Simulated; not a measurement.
## Ti2NOS MXene bilayer, like faces together: dipole of the cell against applied field, fitted and tested on a withheld row

System: Ti2NOS MXene bilayer, like faces together, 2 S, 4 Ti, 2 N and 2 O in the cell. Cell as run: a = 3.054, b = 3.054, c = 30.277 Å, angles 90.0, 90.0, 120.0°, 10 atoms. From the study “Ti2NOS MXene bilayer (like faces together) in a perpendicular field”.

Method: plane-wave DFT, PBE-D3(BJ), built-in PAW; response to a field along the normal, atoms held. The program's warnings: xc potential rough in thin density. There is no gap over 0.03 eV, with or without the field. The first relaxation ran with spin and lost its moment, and the later runs have none; other magnetic states were not tried.

The table, with one value held back:

```csv
applied field (V/Å),dipole of the cell (e·Å)
-0.2,-0.1274
-0.1,-0.0637
0,0.0000
0.1,0.0637
0.2,?
0.35,0.2230
```

What dipole of the cell should the row at applied field = 0.2 V/Å hold? Fit a suitable law to the other rows.

**Law.** In a weak field the induced dipole is proportional to the field, so the points should lie on a straight line whose intercept is the permanent dipole. In symbols, p = c0 + c1 F, with dipole of the cell in e·Å.

**Fit.** Least squares on 5 rows: the means are 0.03 for F and 0.01912 for the value; the sums about the means are Sxx = 0.178 and Sxy = 0.113402. So c1 = Sxy/Sxx = 0.63709 and c0 = 0.01912 − c1 × 0.03 = 7.3034e-6.

```csv
applied field (V/Å),computed,fit,computed − fit
-0.2,-0.1274,-0.12741,0.00001
-0.1,-0.0637,-0.06370,0.00000
0,0.0000,0.00001,-0.00001
0.1,0.0637,0.06372,-0.00002
0.35,0.2230,0.22299,0.00001
```

The slope, 0.637 e Å²/V, is the response of the cell; times 14.40 eV Å it is a polarisability volume α of 9.17 Å³. Over the cell's area of 8.078 Å², 4πα/A = 14.3 Å, which in a slab model is d (1 − 1/ε).

**Prediction.** At applied field = 0.2 V/Å the law predicts 0.12743 e·Å. The computed value is 0.1274 e·Å, within one unit of its last digit of the prediction. The row lies between fitted rows, so this is an interpolation. The miss is of the size of the rounding of the printed values.

Measured cost of this study's runs, whether or not they are used above (PBE-D3(BJ), Ti2SNO, 10 atoms, k-mesh 18×18×1, cutoff 420 eV), all on 4 threads of Arm Neoverse V1, shared host:

| run | runs | wall time |
| --- | --- | --- |
| SCF, bands and DOS | 2 | 53 to 56 s each |
| SCF and bands | 4 | 31 to 32 s each |

[Logs are printed without paths, hosts, clocks, repeated set-up lines and the standing remarks that a program may print on its own settings, such as how far it seeks lower states.]

[Hosts, paths, dates, database ids (printed as entryN), source tags and the programs' standing remarks are cut or masked in the printed files.]

[Maps of the electrostatic potential energy from the program leave out the sawtooth potential of an applied field or a dipole correction, so their vacuum need not be flat; planar profiles and work functions include it.]
